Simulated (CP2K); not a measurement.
# Core excitations of ethylene carbonate

Aim: the absorption lines of gas-phase ethylene carbonate (C K edge), atom by atom, and how they depend on functional, basis and the core-level correction.

Method: linear-response TDDFT with core-valence separation, all-electron GAPW, in CP2K 2026.2.

### 1. The starting structure

Bond lengths: O1–C2 1.219 Å, C2–O3 1.367 Å, O3–C4 1.415 Å, C4–C5 1.494 Å, C2–O6 1.367 Å, C5–O6 1.415 Å, C4–H7 1.093 Å, C4–H8 1.095 Å, C5–H9 1.093 Å, C5–H10 1.095 Å. Angles: O1–C2–O3 124.5°, O1–C2–O6 124.5°, O3–C2–O6 111.1°, C2–O3–C4 106.5°, O3–C4–C5 102.8°, O3–C4–H7 111.0°, O3–C4–H8 108.6°, C5–C4–H7 112.6°, C5–C4–H8 112.5°, H7–C4–H8 109.1°, C4–C5–O6 102.8°, C4–C5–H9 112.6°, C4–C5–H10 112.5°, O6–C5–H9 111.0°.

### 2. Geometry

The start structure is a rough guess, built from the bonding pattern.

Input file run.inp:

```
&GLOBAL
  PROJECT mol
  RUN_TYPE GEO_OPT
  PRINT_LEVEL LOW
&END GLOBAL
&MOTION
  &GEO_OPT
    OPTIMIZER BFGS
    MAX_ITER 60
    MAX_FORCE 6.0E-4
    MAX_DR 6.0E-3
    RMS_DR 3.0E-3
  &END GEO_OPT
&END MOTION
&FORCE_EVAL
  &DFT
    BASIS_SET_FILE_NAME BASIS_MOLOPT_UZH
    POTENTIAL_FILE_NAME POTENTIAL_UZH
    CHARGE 0
    &MGRID
      CUTOFF 320
      REL_CUTOFF 40
    &END MGRID
    &SCF
      EPS_SCF 1.0E-6
      MAX_SCF 60
    &END SCF
    &XC
      &XC_FUNCTIONAL PBE
      &END XC_FUNCTIONAL
    &END XC
  &END DFT
  &SUBSYS
    &CELL
      ABC 12 12 12
      PERIODIC XYZ
    &END CELL
    &TOPOLOGY
      &CENTER_COORDINATES
      &END CENTER_COORDINATES
    &END TOPOLOGY
    &COORD
      O     2.690100   -0.134500   -0.017900
      C     1.472800   -0.073700   -0.009800
      O     0.650700   -1.082100    0.408800
      C    -0.661900   -0.714300    0.029200
      C    -0.587700    0.776800   -0.020800
      O     0.749900    1.012000   -0.418100
      H    -1.395700   -1.073700    0.755600
      H    -0.879500   -1.156000   -0.949200
      H    -1.291600    1.208100   -0.737700
      H    -0.747100    1.237300    0.960100
    &END COORD
    &KIND O
      BASIS_SET TZV2P-MOLOPT-PBE-GTH-q6
      POTENTIAL GTH-PBE-q6
    &END KIND
    &KIND C
      BASIS_SET TZV2P-MOLOPT-PBE-GTH-q4
      POTENTIAL GTH-PBE-q4
    &END KIND
    &KIND H
      BASIS_SET TZV2P-MOLOPT-PBE-GTH-q1
      POTENTIAL GTH-PBE-q1
    &END KIND
  &END SUBSYS
&END FORCE_EVAL
```

Started as:

```console
$ OMP_NUM_THREADS=2 cp2k.psmp -i run.inp -o run.out
```

Numbers of over 12 decimals in the logs are rounded to 6 here.

The program printed:

```text
 [... set-up and first SCF ...]
    15 DIIS/Diag.  0.57E-06    0.9     0.00000051       -67.5104440786 -6.31E-12
  *** SCF run converged in    15 steps ***
  Electronic density on regular grids:        -34.0000000368       -0.0000000368
  Core density on regular grids:               33.9999999984       -0.0000000016
  Total charge density on r-space grids:       -0.0000000385
  Total charge density g-space grids:          -0.0000000385
  Overlap energy of the core charge distribution:               1.54303e-06
[...]
Total charge density on r-space grids:        0.0000000975
  Total charge density g-space grids:           0.0000000975
  Overlap energy of the core charge distribution:               1.60569e-06
  Self energy of the core charge distribution:               -170.245365
  Core Hamiltonian energy:                                     50.013304
  Hartree energy:                                              69.869873
  Exchange-correlation energy:                                -17.152710
  Total energy:                                               -67.514897
 ENERGY| Total FORCE_EVAL ( QS ) energy [hartree]            -67.514897
```

It took 8 min on 2 threads of Arm Neoverse V2, shared host; peak memory 1 GiB; 14 min of CPU time.

The optimisation converged. Bond lengths (Å): O1–C2 1.205, C2–O3 1.383, C2–O6 1.377, O3–C4 1.449, C4–C5 1.531, C5–O6 1.450, C–H 1.095 to 1.099.

### 3. C K edge, PBEh(45%), aug-cc-pVDZ

One atom of each bonding pattern is excited: C2 (bonded to 3 O) and C4 (bonded to C, O and 2 H), counted 2 times.

Input file run.inp:

```
&GLOBAL
  PROJECT mol
  RUN_TYPE ENERGY
  PRINT_LEVEL LOW
&END GLOBAL
&FORCE_EVAL
  &DFT
    BASIS_SET_FILE_NAME EMSL_BASIS_SETS
    POTENTIAL_FILE_NAME POTENTIAL
    AUTO_BASIS RI_XAS MEDIUM
    CHARGE 0
    &MGRID
      CUTOFF 300
      REL_CUTOFF 50
      NGRIDS 5
    &END MGRID
    &QS
      METHOD GAPW
    &END QS
    &POISSON
      PERIODIC NONE
      PSOLVER WAVELET
    &END POISSON
    &SCF
      SCF_GUESS ATOMIC
      EPS_SCF 1.0E-07
      MAX_SCF 60
    &END SCF
    &XC
      &XC_FUNCTIONAL
        &HYB_GGA_XC_PBEH
          _BETA 0.45
        &END HYB_GGA_XC_PBEH
      &END XC_FUNCTIONAL
      &HF
        FRACTION 0.45
        &MEMORY
          MAX_MEMORY 3600
        &END MEMORY
      &END HF
    &END XC
    &XAS_TDP
      &DONOR_STATES
        DEFINE_EXCITED BY_INDEX
        ATOM_LIST 2 4
        STATE_TYPES 1s 1s
        N_SEARCH 6
        LOCALIZE
      &END DONOR_STATES
      TAMM_DANCOFF T
      N_EXCITED 30
      GRID C 150 200
      &KERNEL
        RI_REGION 3
        &XC_FUNCTIONAL
          &HYB_GGA_XC_PBEH
            _BETA 0.45
          &END HYB_GGA_XC_PBEH
        &END XC_FUNCTIONAL
        &EXACT_EXCHANGE
          FRACTION 0.45
        &END EXACT_EXCHANGE
      &END KERNEL
    &END XAS_TDP
    &LOCALIZE
    &END LOCALIZE
  &END DFT
  &SUBSYS
    &CELL
      ABC 13 13 13
      PERIODIC NONE
    &END CELL
    &TOPOLOGY
      &CENTER_COORDINATES
      &END CENTER_COORDINATES
    &END TOPOLOGY
    &COORD
      O     2.715431   -0.130982   -0.152685
      C     1.514662   -0.075435   -0.074841
      O     0.694822   -1.095865    0.372523
      C    -0.683194   -0.728385    0.117197
      C    -0.616391    0.791537   -0.049591
      O     0.765278    1.025624   -0.422717
      H    -1.291391   -1.051315    0.969095
      H    -1.018563   -1.242031   -0.795205
      H    -1.260581    1.173713   -0.848409
      H    -0.820074    1.333140    0.884632
    &END COORD
    &KIND O
      BASIS_SET aug-cc-pVDZ
      POTENTIAL ALL
    &END KIND
    &KIND C
      BASIS_SET aug-cc-pVDZ
      POTENTIAL ALL
    &END KIND
    &KIND H
      BASIS_SET aug-cc-pVDZ
      POTENTIAL ALL
    &END KIND
  &END SUBSYS
&END FORCE_EVAL
```

The program printed:

```text
[banner, memory and clock lines left out]
 [... set-up lines ...]
 [... banner ...]
 TOTAL NUMBERS AND MAXIMUM NUMBERS
  Total number of            - Atomic kinds:                                   3
                             - Atoms:                                         10
                             - Shell sets:                                    68
                             - Shells:                                        74
                             - Primitive Cartesian functions:                130
                             - Cartesian basis functions:                    186
                             - Spherical basis functions:                    174
  Maximum angular momentum of the orbital basis functions:                     2
 SCF PARAMETERS         Density guess:                                    ATOMIC
                        max_scf:                                              60
                        max_scf_history:                                       0
                        max_diis:                                              4
                        eps_scf:                                        1.00E-07
                        eps_scf_history:                                0.00E+00
                        eps_diis:                                       1.00E-01
                        eps_eigval:                                     1.00E-05
                        level_shift [a.u.]:                             0.000000
                        Mixing method:                           DIRECT_P_MIXING
                        No outer SCF
 Extrapolation method: initial_guess
 Number of electrons:                                                         46
 Number of occupied orbitals:                                                 23
 Number of molecular orbitals:                                                23
 Number of orbital functions:                                                174
 Number of independent orbital functions:                                    174
 SCF WAVEFUNCTION OPTIMIZATION
  Step     Update method      Time    Convergence         Total energy    Change
     1 P_Mix/Diag. 0.40E+00   10.1     0.42706410      -343.6102665796 -3.44E+02
     2 P_Mix/Diag. 0.40E+00    2.4     0.24902234      -342.8024469002  8.08E-01
     3 P_Mix/Diag. 0.40E+00    2.4     0.15896688      -342.4426372414  3.60E-01
     4 P_Mix/Diag. 0.40E+00    2.4     0.10043628      -342.2738573863  1.69E-01
     5 P_Mix/Diag. 0.40E+00    2.4     0.06344041      -342.1900580849  8.38E-02
     6 DIIS/Diag.  0.56E-02    2.4     0.04692197      -342.1462624151  4.38E-02
     7 DIIS/Diag.  0.13E-02    2.4     0.00009075      -342.0902498149  5.60E-02
     8 DIIS/Diag.  0.12E-02    2.4     0.00111907      -342.0902506741 -8.59E-07
     9 DIIS/Diag.  0.86E-03    2.4     0.00039630      -342.0902545528 -3.88E-06
    10 DIIS/Diag.  0.29E-03    2.4     0.00016716      -342.0902555292 -9.76E-07
    11 DIIS/Diag.  0.17E-04    2.4     0.00001692      -342.0902556066 -7.74E-08
    12 DIIS/Diag.  0.97E-05    2.4     0.00000380      -342.0902556074 -7.95E-10
    13 DIIS/Diag.  0.58E-05    2.4     0.00000283      -342.0902556075 -8.70E-11
    14 DIIS/Diag.  0.36E-05    2.4     0.00000185      -342.0902556075 -1.93E-11
    15 DIIS/Diag.  0.72E-06    2.4     0.00000022      -342.0902556075 -5.91E-12
    16 DIIS/Diag.  0.28E-06    2.4     0.00000011      -342.0902556075 -2.27E-13
    17 DIIS/Diag.  0.70E-07    2.4     0.00000002      -342.0902556075 -5.68E-14
  *** SCF run converged in    17 steps ***
  Electronic density on regular grids:        -34.8673595255       11.1326404745
  Core density on regular grids:               46.0000000000       -0.0000000000
  Hard and soft densities (Lebedev):         -207.9241265430     -196.7914854799
  Total Rho_soft + Rho1_hard - Rho1_soft      -46.0000005885
  Total charge density (r-space):              -0.0000005885
  Total Rho_soft + Rho0_soft (g-space):        -0.0000006773
  Overlap energy of the core charge distribution:               5.19257e-06
  Self energy of the core charge distribution:               -311.710496
  Core Hamiltonian energy:                                    -39.629091
  Hartree energy:                                             101.318350
  Exchange-correlation energy:                                -10.451437
  Hartree-Fock Exchange energy:                               -18.726728
  GAPW| Exc from hard and soft atomic rho1:                   -13.969669
  GAPW| local Eh = 1 center integrals:                        -48.921189
  Total energy:                                              -342.090256
  !===========================================================================!
  !                              XAS TDP                                      !
  !    Starting TDDFPT driven X-rays absorption spectroscopy calculations     !
  !===========================================================================!
  # Create and initialize the XAS_TDP environment
 LOCALIZE| The spread relative to a set of orbitals is computed
 LOCALIZE| Orbitals to be localized: Those with index between          1 and        6
 LOCALIZE| Spread defined by the Berry phase operator
 LOCALIZE| Optimal unitary transformation generated by Jacobi algorithm
  XAS_TDP| Reference calculation: Restricted Closed-Shell Kohn-Sham
  XAS_TDP| Tamm-Dancoff Approximation (TDA): On
  XAS_TDP| Transition Dipole Representation: VELOCITY
  XAS_TDP| EPS_PGF_XAS: 1.0E-05 (= EPS_PGF_ORB)
  XAS_TDP| EPS_FILTER: 1.0E-10
  XAS_TDP| Radial Grid(s) Info: Kind,  na,  nr
                                   C, 150, 200
  XAS_TDP| RI Region's Radius:  3.00 Ang
  XAS_TDP| XC Kernel Functional(s) used for the kernel:
 [... set-up lines ...]
  XAS_TDP| Exact Exchange Kernel: Yes
  EXACT_EXCHANGE| Scale: 0.450
  EXACT_EXCHANGE| Potential : Coulomb
  EXACT_EXCHANGE| EPS_SCREENING: 1.0E-08
  XAS_TDP| Overlap matrix occupation:  1.00
  # Localizing core orbitals for better identification
    Spread Functional     sum_in -w_i ln(|z_in|^2)    sum_in w_i(1-|z_in|^2)
                          sum_in w_i(1-|z_in|^2)/n
    Initial Spread (Berry) :                13.5965595597       12.3375593129
                                             2.0562598855
    Localization by iterative Jacobi rotation
    Localization  for spin   1 converged in      2 iterations
    Spread Functional     sum_in -w_i ln(|z_in|^2)    sum_in w_i(1-|z_in|^2)
                          sum_in w_i(1-|z_in|^2)/n
    Total Spread (Berry) :                   0.4555758212        0.4551659998
                                             0.0758610000
  # Diagonalize localized MOs wrt the KS matrix in the subspace of each excited
    atom for better donor state identification.
  # Assign the relevant subset of the    6  lowest energy MOs to excited atoms
                    Associated    Associated        Distance to   MO spread (Ang^2)
  Spin  MO index    atom index     atom kind    MO center (Ang)   -w_i ln(|z_ij|^2)
     1         4             2             C          3.161E-05           2.754E-02
     1         5             4             C          9.464E-05           2.755E-02
  # Integrating the xc kernel on the atomic grids ...
      Excited atom, natoms in RI_REGION:
                 2                    8
                 4                    9
  # Computing the RI 3-center Coulomb integrals ...
  # Computing the RI 3-center Exchange integrals for batch    1(/   1) of 2 atoms of kind: C
  # Start of calculations for donor state of type 1s for atom   2 of kind C
    The following localized MO(s) have been associated with the donor state(s)
    based on the overlap with the components of a minimal STO basis:
                                             Spin   MO index     overlap(sum)
                                                1          4          1.00427
    The next best overlap for spin 1 is 0.00000 for MO with index    1
    Mulliken population analysis retricted to the associated MO(s) yields:
                                                  Spin  MO index     charge
                                                     1         4      1.005
    Calculations done:
    First singlet XAS excitation energy (eV):                285.159537
  # Start of calculations for donor state of type 1s for atom   4 of kind C
    The following localized MO(s) have been associated with the donor state(s)
    based on the overlap with the components of a minimal STO basis:
                                             Spin   MO index     overlap(sum)
                                                1          5          0.99351
    The next best overlap for spin 1 is 0.00000 for MO with index    1
    Mulliken population analysis retricted to the associated MO(s) yields:
                                                  Spin  MO index     charge
                                                     1         5      0.994
    Calculations done:
    First singlet XAS excitation energy (eV):                285.003783
  !===========================================================================!
  !     End of TDDFPT driven X-rays absorption spectroscopy calculations      !
  !===========================================================================!
 ENERGY| Total FORCE_EVAL ( QS ) energy [hartree]           -342.090256
```

Elapsed: 58 s, on 2 threads; peak memory 1.8 GiB; 100 s of CPU time.

174 basis functions. The leading line of an atom is its first one with 35 % of the strongest within 2.5 eV of its lowest line over the strength cut. The first lines with a strength over 0.0015, states within 0.01 eV together:

```csv
atom,energy (eV),states,"strength, one atom"
C2 (bonded to 3 O),285.16,1,0.0833
,288.95,1,0.0019
,290.96,1,0.0448
,291.04,1,0.0135
,291.27,1,0.0043
,291.57,1,0.0089
,291.68,1,0.0101
"C4 (bonded to C, O and 2 H), 2 alike",285.00,1,0.0420
,285.83,1,0.0093
,286.28,1,0.0265
,287.03,1,0.0060
,287.24,1,0.0029
,287.82,1,0.0101
,288.16,1,0.0119
```

On this uncorrected scale the thresholds (GW2X ionisation energy less its shift, from the run below) lie at C2 291.2 and C4 288.4 eV; lines above them are discretised continuum.

Broadened with Gaussians of full width 0.5 eV, alike atoms added (oscillator strength per eV; rows of zeros left out):

```csv
E (eV),sum,C2,C4
284.50,0.011,0.001,0.009
284.75,0.101,0.024,0.077
285.00,0.276,0.118,0.158
285.25,0.225,0.143,0.082
285.50,0.064,0.043,0.021
285.75,0.041,0.003,0.037
286.00,0.068,0.000,0.068
286.25,0.104,0.000,0.104
286.50,0.059,0.000,0.059
286.75,0.019,0.000,0.019
287.00,0.028,0.000,0.028
287.25,0.025,0.000,0.025
287.50,0.020,0.000,0.020
287.75,0.044,0.000,0.044
288.00,0.063,0.000,0.063
288.25,0.064,0.000,0.064
288.50,0.067,0.000,0.067
288.75,0.093,0.002,0.091
289.00,0.087,0.004,0.084
289.25,0.050,0.001,0.049
289.50,0.022,0.001,0.022
289.75,0.012,0.001,0.011
290.00,0.018,0.001,0.017
290.25,0.022,0.002,0.020
290.50,0.038,0.010,0.028
290.75,0.088,0.063,0.025
291.00,0.135,0.112,0.023
291.25,0.114,0.066,0.049
291.50,0.086,0.042,0.044
291.75,0.054,0.032,0.022
292.00,0.021,0.009,0.012
292.25,0.014,0.003,0.010
292.50,0.010,0.004,0.006
292.75,0.016,0.009,0.007
293.00,0.038,0.021,0.017
293.25,0.037,0.022,0.015
293.50,0.037,0.014,0.023
293.75,0.054,0.005,0.049
294.00,0.059,0.004,0.056
```

### 4. GW2X correction, C K edge

Changed: GW2X switched on. The orbitals of the earlier run with this functional and basis are copied in, so most of the SCF is skipped.

run.inp: that of step 3 with these lines changed.

```diff
@@ -24,3 +24,3 @@
     &SCF
-      SCF_GUESS ATOMIC
+      SCF_GUESS RESTART
       EPS_SCF 1.0E-07
@@ -63,2 +63,4 @@
       &END KERNEL
+      &GW2X
+      &END GW2X
     &END XAS_TDP
```

The program printed:

```text
 [... SCF ...]
 Total energy:                                              -342.090256
 [...]
  # Start of calculations for donor state of type 1s for atom   2 of kind C
    The following localized MO(s) have been associated with the donor state(s)
    based on the overlap with the components of a minimal STO basis:
                                             Spin   MO index     overlap(sum)
                                                1          4          1.00427
    The next best overlap for spin 1 is 0.00000 for MO with index    1
    Mulliken population analysis retricted to the associated MO(s) yields:
                                                  Spin  MO index     charge
                                                     1         4      1.005
    - GW2X correction for donor MO with spin  1 and MO index    4:
                             iteration                convergence (eV)
                                     1                       11.254443
                                     2                        1.089253
                                     3                        0.005233
      Final GW2X shift for this donor MO (eV):   6.732564
    Calculations done:
    First singlet XAS excitation energy (eV):                291.892102
    Ionization potentials for XPS (GW2X):                    297.907083
  # Start of calculations for donor state of type 1s for atom   4 of kind C
    The following localized MO(s) have been associated with the donor state(s)
    based on the overlap with the components of a minimal STO basis:
                                             Spin   MO index     overlap(sum)
                                                1          5          0.99351
    The next best overlap for spin 1 is 0.00000 for MO with index    1
    Mulliken population analysis retricted to the associated MO(s) yields:
                                                  Spin  MO index     charge
                                                     1         5      0.994
    - GW2X correction for donor MO with spin  1 and MO index    5:
                             iteration                convergence (eV)
                                     1                       11.417859
                                     2                        1.234505
                                     3                        0.007241
      Final GW2X shift for this donor MO (eV):   6.426807
    Calculations done:
    First singlet XAS excitation energy (eV):                291.430591
    Ionization potentials for XPS (GW2X):                    294.853092
  !===========================================================================!
  !     End of TDDFPT driven X-rays absorption spectroscopy calculations      !
  !===========================================================================!
 ENERGY| Total FORCE_EVAL ( QS ) energy [hartree]           -340.557372
```

The job ended after 21 s (2 threads; peak memory 1.8 GiB).

The closing ENERGY line (-340.557 Ha) differs from the SCF total energy (-342.090 Ha); it is printed after the GW2X step and isn't used here.

Against PBEh(45%) in aug-cc-pVDZ, the leading lines move by +6.73 eV (C2, to 291.89) and +6.43 eV (C4, to 291.43).

```csv
atom,GW2X shift (eV),core ionisation energy (eV),leading line (eV),term value (eV)
C2,6.73,297.91,291.89,6.02
C4,6.43,294.85,291.43,3.42
```

(Continued in part 2 of 2.)

[Banner, clock and machine lines of the logs are left out without a mark of their own.]

[Logs are printed without paths, hosts, clocks, repeated set-up lines and the standing remarks that a program may print on its own settings, such as how far it seeks lower states.]

[Hosts, paths, dates, database ids (printed as entryN), source tags and the programs' standing remarks are cut or masked in the printed files.]
